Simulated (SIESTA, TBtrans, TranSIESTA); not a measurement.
# CO in line between two Bi chains: electron transport, part 3 of 4

Aim: how much does the transmission of CO in line between two Bi chains hang on the level of theory, and what does each level cost? The current runs along the third cell vector; the first and last atoms are layers of the leads.

SIESTA 5.4.2, TranSIESTA 5.4.2 and TBtrans 5.4.2; PBE, numerical atomic orbitals (DZP), PseudoDojo norm-conserving files converted to PSML; other levels are named step by step (the session's first sound run).

So far, transmission at the Fermi level: step 4 (T(E) at 0 V, case PBE, DZP) 1.63; step 6 (case basis TZP) 1.62. Also open channels of the lead: step 4 3.00.

## 8. Transmission at zero bias, case functional LDA

This step: LDA, numerical atomic orbitals (DZP), PseudoDojo norm-conserving files converted to PSML; open system by non-equilibrium Green functions (TBtrans 5.4.2).

Contents of TBT.fdf:

```
TS.Voltage 0 eV
%block TBT.k
  1 0 0 0.0
  0 1 0 0.0
  0 0 1 0.0
%endblock TBT.k
%block TBT.Contour.line
  from -2.0125 eV to 2.0125 eV
  delta 0.025 eV
  method mid-rule
%endblock TBT.Contour.line
TBT.T.Bulk true
TBT.DOS.Gf true
TBT.T.Eig 3
TBT.Elecs.Eta 0.0001 eV
TBT.DOS.A true
TBT.Current.Orb true
%include DEV.fdf
```

On the command line:

```sh
> OMP_NUM_THREADS=1 mpirun -n 2 tbtrans TBT.fdf > lda.tbt0.out
```

Log:

```text
[set-up: chosen lines alone; mixer, timer, moment and ruler lines and repeats of a warning are left out throughout]
                           *  WELCOME TO TBtrans  *
reinit: Reading from file TBT.fdf
reinit: System Label: DEV
tbt: Number of transport k-points = 1
tbt: Electronic temperature (reference)             =  300.0000 K
tbt: No applied bias
tbt:           >> Electrodes <<
tbt: >> Left
tbt:   Chemical shift                               =    0.000000 eV
tbt:   Electronic temperature                       =  300.000000 K
[...]
tbt:   Chemical shift                               =    0.000000 eV
tbt:   Electronic temperature                       =  300.000000 K
tbt:   Electrode self-energy imaginary Eta          =  0.1000E-03 eV
ts:              >> TBtrans contour <<
 Left principal cell is perfect!
 Right principal cell is perfect!
Region (6): [A]-device
  [ 4 -- 9 ]
  [ 1 -- 3 ]
  [ 4 -- 5 ]
  [ 10 -- 12 ]
  [ 8 -- 9 ]
Region (3): [TRI] device region
tbt: [memory] sum of electrode and sparse: 884.969 kB
tbt: Estimated file size of DEV.TBT.nc: 4.773 MB
[...]
Currents (ensure entire Fermi function window):
Left -> Right, V [V] / I [A]:  0.00000     V /  0.00000     A
Left -> Right, V [V] / P [W]:  0.00000     V /  0.00000     W
```

Wall time 3.7 s (2 MPI ranks of Arm Neoverse N1, shared host); peak memory 0.2 GiB.

One spin. Transmission against energy, zero at the Fermi level:

energy (eV), transmission and a bar:
```
   -2.000       0.04 
   -1.900       0.04 
   -1.800       0.04 
   -1.700       0.04 
   -1.600       0.04 
   -1.500       0.04 
   -1.400       1.57 ########################
   -1.300       1.93 ##############################
   -1.275       1.93 ##############################
   -1.200       1.91 ##############################
   -1.100       1.88 #############################
   -1.000       1.86 #############################
   -0.900       1.84 #############################
   -0.800       1.83 ############################
   -0.700       1.82 ############################
   -0.600       1.80 ############################
   -0.500       1.79 ############################
   -0.400       1.77 ############################
   -0.300       1.75 ###########################
   -0.200       1.72 ###########################
   -0.100       1.69 ##########################
    0.000       1.65 ##########################
    0.100       1.61 #########################
    0.200       1.57 ########################
    0.300       1.52 #######################
    0.400       1.46 #######################
    0.500       1.40 ######################
    0.600       1.33 #####################
    0.700       1.26 ###################
    0.800       1.18 ##################
    0.900       1.10 #################
    1.000       1.02 ################
    1.100       0.93 ##############
    1.200       0.83 #############
    1.300       0.73 ###########
    1.400       0.62 #########
    1.500       0.50 #######
    1.600       0.37 #####
    1.700       0.22 ###
    1.800       0.08 #
    1.900       0.08 #
    2.000       0.08 #
```

The conductance is 1.65 G0, 1.7 % over that of the case PBE, DZP. The largest eigenchannels at the Fermi level pass 0.80, 0.80 and 0.060. By hand: Mott's formula S = −(π²k²T/3e) d ln T/dE has the factor 7.33 µV/K × eV at 300 K; T(−0.05 eV) = 1.674 and T(+0.05 eV) = 1.635 give a slope of -0.233 per eV and S ≈ 1.71 µV/K, against 1.71 from the full integral.

## 9. The junction at zero bias, case basis SZP

This step: PBE, numerical atomic orbitals (SZP), PseudoDojo norm-conserving files converted to PSML; open system by non-equilibrium Green functions (TranSIESTA 5.4.2).

Changed here: basis SZP. A smaller basis is cheaper as a rule and a larger one more complete; the conductance shows what that is worth. The electrode was run again at this level first.

Contents of DEV.fdf:

```
SystemLabel DEV
NumberOfAtoms 12
NumberOfSpecies 3
%block ChemicalSpeciesLabel
  1 83 Bi
  2 6 C
  3 8 O
%endblock ChemicalSpeciesLabel
LatticeConstant 1.0 Ang
%block LatticeVectors
  9.000000 0.000000 0.000000
  0.000000 9.000000 0.000000
  0.000000 0.000000 31.234500
%endblock LatticeVectors
AtomicCoordinatesFormat Ang
%block AtomicCoordinatesAndAtomicSpecies
  4.500000 4.500000 1.450000 1
  4.500000 4.500000 4.350000 1
  4.500000 4.500000 7.250000 1
  4.500000 4.500000 10.150000 1
  4.500000 4.500000 13.050000 1
  4.500000 4.500000 15.092300 2
  4.500000 4.500000 16.252300 3
  4.500000 4.500000 18.184500 1
  4.500000 4.500000 21.084500 1
  4.500000 4.500000 23.984500 1
  4.500000 4.500000 26.884500 1
  4.500000 4.500000 29.784500 1
%endblock AtomicCoordinatesAndAtomicSpecies
XC.Functional GGA
XC.Authors PBE
PAO.BasisSize SZP
PAO.EnergyShift 0.01 Ry
PAO.SplitNorm 0.15
Mesh.Cutoff 300 Ry
ElectronicTemperature 300 K
Spin non-polarized
MaxSCFIterations 200
SCF.MustConverge true
SCF.DM.Tolerance 0.002
SCF.H.Tolerance 0.03 eV
TS.SCF.DM.Tolerance 0.0001
TS.SCF.H.Tolerance 2.205e-04 Ry
SCF.Mixer.Method Pulay
SCF.Mixer.Weight 0.1
SCF.Mixer.History 10
WriteMullikenPop 1
%block kgrid.MonkhorstPack
  1 0 0 0.0
  0 1 0 0.0
  0 0 5 0.0
%endblock kgrid.MonkhorstPack
%block TS.Elecs
  Left
  Right
%endblock TS.Elecs
%block TS.Elec.Left
  HS ELEC.TSHS
  DM-init bulk
  chemical-potential Left
  semi-inf-direction -A3
  electrode-position 1
  bulk true
  Eta 0.0001 eV
  Out-of-core true
  tbt.Out-of-core false
%endblock TS.Elec.Left
%block TS.Elec.Right
  HS ELEC.TSHS
  DM-init bulk
  chemical-potential Right
  semi-inf-direction +A3
  electrode-position end -1
  bulk true
  Eta 0.0001 eV
  Out-of-core true
  tbt.Out-of-core false
%endblock TS.Elec.Right
%block TS.ChemPots
  Left
  Right
%endblock TS.ChemPots
%block TS.ChemPot.Left
  mu V/2
  contour.eq
    begin
      C-Left
      T-Left
    end
%endblock TS.ChemPot.Left
%block TS.Contour.C-Left
  part circle
  from -50.0 eV + V/2 to -10 kT + V/2
  points 25
  method g-legendre
%endblock TS.Contour.C-Left
%block TS.Contour.T-Left
  part tail
  from prev to inf
  points 10
  method g-fermi
%endblock TS.Contour.T-Left
%block TS.ChemPot.Right
  mu -V/2
  contour.eq
    begin
      C-Right
      T-Right
    end
%endblock TS.ChemPot.Right
%block TS.Contour.C-Right
  part circle
  from -50.0 eV - V/2 to -10 kT - V/2
  points 25
  method g-legendre
%endblock TS.Contour.C-Right
%block TS.Contour.T-Right
  part tail
  from prev to inf
  points 10
  method g-fermi
%endblock TS.Contour.T-Right
TS.Elecs.Neglect.Principal true
TS.Contours.Eq.Pole 2.5 eV
%block TS.Contours.nEq
  neq
%endblock TS.Contours.nEq
%block TS.Contour.nEq.neq
  part line
  from -|V|/2 - 5 kT to |V|/2 + 5 kT
  delta 0.02 eV
  method mid-rule
%endblock TS.Contour.nEq.neq
SaveElectrostaticPotential true
DM.UseSaveDM true
SolutionMethod transiesta
TS.Voltage 0 eV
TS.SCF.dQ.Converge false
TS.Contours.nEq.Eta 0.005 eV
```

On the command line:

```sh
> OMP_NUM_THREADS=1 mpirun -n 2 siesta DEV.fdf > szp.scf0.out
```

Log:

```text
[...]
initatomlists: Number of atoms, orbitals, and projectors:     12   158   201
siesta: k-grid: Number of k-points = 3
ts: Voltage                                         =    0.0000 Volts
Attempting to read DM, EDM from TSDE file... Failed...
Attempting to read DM from file... Failed...
InitMesh: MESH = 96 x 96 x 360 = 3317760
[...]
iscf     Eharris(eV)        E_KS(eV)     FreeEng(eV)     dDmax    Ef(eV) dHmax(eV)
[...]
ts-scf:   10   -26795.340184   -26795.360773   -26795.360773  0.000484 -4.215797  0.018372
[...]
ts-q:    69.092    44.196     0.876    44.196     0.838  0.144E-02
ts-scf:   13   -26795.377592   -26795.376083   -26795.376083  0.000038 -4.215797  0.000397
[...]
SCF Convergence by DM+H criterion
max |DM_out - DM_in|         :     0.0000376685
max |H_out - H_in|      (eV) :     0.0003965917
     Q(TS) - Q(dev)          :     0.0014419991
SCF cycle converged after 13 iterations
Total charge                  [Q]  :    160.00144
Excess charge                [dQ]  :  1.44200E-03
siesta:         Total =  -22907.514654
siesta:         Fermi =      -4.215797
dhscf: Vacuum level (max, mean) =    0.081980   -0.017385 eV
Job completed
```

The job ended after 62 s (2 MPI ranks; peak memory 0.81 GiB).

The open region is not held to a fixed charge; it ends 0.0014 electron over neutrality, which is small. The largest force on an atom between the electrode layers and over 3 Å from them is 11 eV/Å, so this geometry lies far from its minimum at this level.

## 10. T(E) at 0 V, case basis SZP

This step: PBE, numerical atomic orbitals (SZP), PseudoDojo norm-conserving files converted to PSML; open system by non-equilibrium Green functions (TBtrans 5.4.2).

TBT.fdf is that of step 8.

On the command line:

```sh
> OMP_NUM_THREADS=1 mpirun -n 2 tbtrans TBT.fdf > szp.tbt0.out
```

Log:

```text
[set-up: chosen lines alone; mixer, timer, moment and ruler lines and repeats of a warning are left out throughout]
                           *  WELCOME TO TBtrans  *
reinit: Reading from file TBT.fdf
reinit: System Label: DEV
tbt: Number of transport k-points = 1
tbt: Electronic temperature (reference)             =  300.0000 K
tbt: No applied bias
tbt:           >> Electrodes <<
tbt: >> Left
tbt:   Chemical shift                               =    0.000000 eV
tbt:   Electronic temperature                       =  300.000000 K
[...]
tbt:   Chemical shift                               =    0.000000 eV
tbt:   Electronic temperature                       =  300.000000 K
tbt:   Electrode self-energy imaginary Eta          =  0.1000E-03 eV
ts:              >> TBtrans contour <<
 Left principal cell is perfect!
 Right principal cell is perfect!
Region (6): [A]-device
  [ 4 -- 9 ]
  [ 1 -- 3 ]
  [ 4 -- 5 ]
  [ 10 -- 12 ]
  [ 8 -- 9 ]
Region (3): [TRI] device region
tbt: [memory] sum of electrode and sparse: 523.602 kB
tbt: Estimated file size of DEV.TBT.nc: 2.776 MB
[...]
Currents (ensure entire Fermi function window):
Left -> Right, V [V] / I [A]:  0.00000     V /  0.00000     A
Left -> Right, V [V] / P [W]:  0.00000     V /  0.00000     W
```

Elapsed: 2.2 s, on 2 MPI ranks; peak memory 0.2 GiB.

One spin. Transmission against energy, zero at the Fermi level:

energy (eV), transmission and a bar:
```
   -2.000       0.04 
   -1.800       0.04 
   -1.600       0.05 
   -1.400       1.68 ###########################
   -1.300       1.89 ##############################
   -1.200       1.87 ##############################
   -1.000       1.81 #############################
   -0.800       1.78 ############################
   -0.600       1.76 ############################
   -0.400       1.73 ###########################
   -0.200       1.69 ###########################
    0.000       1.63 ##########################
    0.200       1.55 ########################
    0.400       1.45 #######################
    0.600       1.33 #####################
    0.800       1.20 ###################
    1.000       1.05 ################
    1.200       0.88 ##############
    1.400       0.68 ##########
    1.600       0.43 ######
    1.800       0.10 #
    2.000       0.09 #
```

The conductance is 1.63 G0, within 0.5 % of that of the case PBE, DZP. The largest eigenchannels at the Fermi level pass 0.78, 0.78 and 0.068. By hand: Mott's formula S = −(π²k²T/3e) d ln T/dE has the factor 7.33 µV/K × eV at 300 K; T(−0.05 eV) = 1.644 and T(+0.05 eV) = 1.609 give a slope of -0.217 per eV and S ≈ 1.59 µV/K, against 1.59 from the full integral.

## 11. The junction at zero bias, case periodic cell

This step: PBE, numerical atomic orbitals (DZP), PseudoDojo norm-conserving files converted to PSML; periodic run of the junction (SIESTA 5.4.2).

Changed here: periodic cell. A periodic run needs no contour and no self-energies in its cycle; at zero bias it agrees with the open one where the leads screen well.

Edit DEV.fdf of step 9 so:

```diff
@@ -31,3 +31,3 @@
 XC.Authors PBE
-PAO.BasisSize SZP
+PAO.BasisSize DZP
 PAO.EnergyShift 0.01 Ry
@@ -39,6 +39,4 @@
 SCF.MustConverge true
-SCF.DM.Tolerance 0.002
-SCF.H.Tolerance 0.03 eV
-TS.SCF.DM.Tolerance 0.0001
-TS.SCF.H.Tolerance 2.205e-04 Ry
+SCF.DM.Tolerance 0.0001
+SCF.H.Tolerance 0.001 eV
 SCF.Mixer.Method Pulay
@@ -135,5 +133,3 @@
 DM.UseSaveDM true
-SolutionMethod transiesta
-TS.Voltage 0 eV
-TS.SCF.dQ.Converge false
-TS.Contours.nEq.Eta 0.005 eV
+SolutionMethod diagon
+TS.HS.Save true
```

On the command line:

```sh
> OMP_NUM_THREADS=1 mpirun -n 2 siesta DEV.fdf > periodic.scf0.out
```

Log:

```text
[...]
initatomlists: Number of atoms, orbitals, and projectors:     12   206   201
siesta: k-grid: Number of k-points = 3
Attempting to read DM from file... Failed...
InitMesh: MESH = 96 x 96 x 360 = 3317760
[...]
iscf     Eharris(eV)        E_KS(eV)     FreeEng(eV)     dDmax    Ef(eV) dHmax(eV)
[...]
scf:   13   -22910.409291   -22910.409274   -22910.430115  0.000206 -3.971274  0.005496
   scf:   14   -22910.409219   -22910.409247   -22910.430122  0.000258 -3.970203  0.002280
   scf:   15   -22910.409228   -22910.409238   -22910.430123  0.000102 -3.969786  0.000737
   scf:   16   -22910.409241   -22910.409240   -22910.430124  0.000026 -3.969692  0.000592
[...]
SCF Convergence by DM+H criterion
max |DM_out - DM_in|         :     0.0000258613
max |H_out - H_in|      (eV) :     0.0005920529
SCF cycle converged after 16 iterations
siesta:         Total =  -22910.409240
siesta:         Fermi =      -3.969692
dhscf: Vacuum level (max, mean) =    0.159475    0.079631 eV
Job completed
```

Run time: 52 s. Hardware: 2 MPI ranks; peak memory 0.86 GiB.

Counted from each run's Fermi level, the end layer's on-site energies lie 0.065 eV from those of the bulk electrode, a step that scatters a little. The largest force on an atom between the electrode layers is 7.6 eV/Å, so this geometry lies far from its minimum at this level.

## 12. T(E) at 0 V, case periodic cell

This step: PBE, numerical atomic orbitals (DZP), PseudoDojo norm-conserving files converted to PSML; Hamiltonian of the periodic cell between leads' self-energies (TBtrans 5.4.2).

Edit TBT.fdf of step 10 so:

```diff
@@ -1,2 +1,3 @@
 TS.Voltage 0 eV
+TBT.HS DEV.TSHS
 %block TBT.k
```

On the command line:

```sh
> OMP_NUM_THREADS=1 mpirun -n 2 tbtrans TBT.fdf > periodic.tbt0.out
```

Log:

```text
[set-up: chosen lines alone; mixer, timer, moment and ruler lines and repeats of a warning are left out throughout]
                           *  WELCOME TO TBtrans  *
reinit: Reading from file TBT.fdf
reinit: System Label: DEV
tbt: Number of transport k-points = 1
tbt: Electronic temperature (reference)             =  300.0000 K
tbt: No applied bias
tbt:           >> Electrodes <<
tbt: >> Left
tbt:   Chemical shift                               =    0.000000 eV
tbt:   Electronic temperature                       =  300.000000 K
[...]
tbt:   Chemical shift                               =    0.000000 eV
tbt:   Electronic temperature                       =  300.000000 K
tbt:   Electrode self-energy imaginary Eta          =  0.1000E-03 eV
ts:              >> TBtrans contour <<
 Left principal cell is perfect!
 Right principal cell is perfect!
Region (6): [A]-device
  [ 4 -- 9 ]
  [ 1 -- 3 ]
  [ 4 -- 5 ]
  [ 10 -- 12 ]
  [ 8 -- 9 ]
Region (3): [TRI] device region
tbt: [memory] sum of electrode and sparse: 884.969 kB
tbt: Estimated file size of DEV.TBT.nc: 4.773 MB
[...]
Currents (ensure entire Fermi function window):
Left -> Right, V [V] / I [A]:  0.00000     V /  0.00000     A
Left -> Right, V [V] / P [W]:  0.00000     V /  0.00000     W
```

The job ended after 3.7 s (2 MPI ranks; peak memory 0.2 GiB).

One spin. The transmission by energy, zero at the Fermi level:

energy (eV), transmission and a bar:
```
   -2.000       0.04 
   -1.800       0.05 
   -1.600       0.05 
   -1.400       1.70 ##########################
   -1.350       1.98 ##############################
   -1.200       1.86 ############################
   -1.000       1.78 ###########################
   -0.800       1.78 ###########################
   -0.600       1.77 ###########################
   -0.400       1.75 ##########################
   -0.200       1.71 ##########################
    0.000       1.64 #########################
    0.200       1.55 #######################
    0.400       1.44 ######################
    0.600       1.29 ###################
    0.800       1.13 #################
    1.000       0.96 ##############
    1.200       0.77 ###########
    1.400       0.57 ########
    1.600       0.35 #####
    1.800       0.08 #
    2.000       0.08 #
```

The conductance is 1.64 G0, 0.83 % over that of the case PBE, DZP. The largest eigenchannels at the Fermi level pass 0.79, 0.79 and 0.061. By hand: Mott's formula S = −(π²k²T/3e) d ln T/dE has the factor 7.33 µV/K × eV at 300 K; T(−0.05 eV) = 1.660 and T(+0.05 eV) = 1.622 give a slope of -0.231 per eV and S ≈ 1.69 µV/K, against 1.70 from the full integral.

## 13. Levels compared

This step: transmission of one junction over levels of basis, functional and code, with cost (SIESTA post-processed).

The levels are set side by side. They share one geometry, unless a row names other leads, so they differ by the settings that each row names.

Times from shared hosts. Ladder, by row:

| level | program | T at E_F, sum over listed spins | conductance (G0) | r.m.s. of T(E) from the first row | core-minutes, all zero-bias steps |
| --- | --- | --- | --- | --- | --- |
| PBE, DZP | TBtrans | 1.628 | 1.627 | 0 | 2.88 |
| basis TZP | TBtrans | 1.624 | 1.623 | 0.004889 | 3.36 |
| functional LDA | TBtrans | 1.655 | 1.654 | 0.04127 | 1.93 |
| basis SZP | TBtrans | 1.627 | 1.627 | 0.03695 | 2.43 |
| periodic cell | TBtrans | 1.642 | 1.641 | 0.03112 | 2.21 |

1e-10 stands for smaller values and for energies where a level's lead has no channel. The transmission by energy, zero at the Fermi level:

| energy (eV) | PBE, DZP | basis TZP | functional LDA | basis SZP | periodic cell |
| --- | --- | --- | --- | --- | --- |
| -2.000 | 0.0390 | 0.0387 | 0.0366 | 0.0392 | 0.0431 |
| -1.800 | 0.0418 | 0.0414 | 0.0394 | 0.0424 | 0.0455 |
| -1.600 | 0.0444 | 0.0441 | 0.0420 | 0.0456 | 0.0477 |
| -1.400 | 1.71 | 1.72 | 1.57 | 1.68 | 1.70 |
| -1.325 | 1.94 | 1.94 | 1.91 | 1.88 | 1.98 |
| -1.300 | 1.94 | 1.94 | 1.93 | 1.89 | 1.96 |
| -1.275 | 1.94 | 1.93 | 1.93 | 1.89 | 1.93 |
| -1.200 | 1.90 | 1.90 | 1.91 | 1.87 | 1.86 |
| -1.000 | 1.84 | 1.83 | 1.86 | 1.81 | 1.78 |
| -0.800 | 1.81 | 1.80 | 1.83 | 1.78 | 1.78 |
| -0.600 | 1.79 | 1.78 | 1.80 | 1.76 | 1.77 |
| -0.400 | 1.75 | 1.74 | 1.77 | 1.73 | 1.75 |
| -0.200 | 1.70 | 1.69 | 1.72 | 1.69 | 1.71 |
| 0.000 | 1.63 | 1.62 | 1.65 | 1.63 | 1.64 |
| 0.200 | 1.54 | 1.53 | 1.57 | 1.55 | 1.55 |
| 0.400 | 1.43 | 1.43 | 1.46 | 1.45 | 1.44 |
| 0.600 | 1.30 | 1.30 | 1.33 | 1.33 | 1.29 |
| 0.800 | 1.15 | 1.15 | 1.18 | 1.20 | 1.13 |
| 1.000 | 0.993 | 0.996 | 1.02 | 1.05 | 0.955 |
| 1.200 | 0.817 | 0.820 | 0.834 | 0.879 | 0.770 |
| 1.400 | 0.619 | 0.619 | 0.623 | 0.681 | 0.572 |
| 1.600 | 0.382 | 0.376 | 0.370 | 0.434 | 0.348 |
| 1.800 | 0.0822 | 0.0810 | 0.0797 | 0.0962 | 0.0794 |
| 2.000 | 0.0848 | 0.0835 | 0.0821 | 0.0938 | 0.0824 |

[end of part 3 of 4]

[Logs are printed without paths, hosts, clocks, repeated set-up lines and the standing remarks that a program may print on its own settings, such as how far it seeks lower states.]

[Hosts, paths, dates, database ids (printed as entryN), source tags and the programs' standing remarks are cut or masked in the printed files.]

[The hand estimate by Mott's formula is printed only where it lies within 25 % of the full integral.]
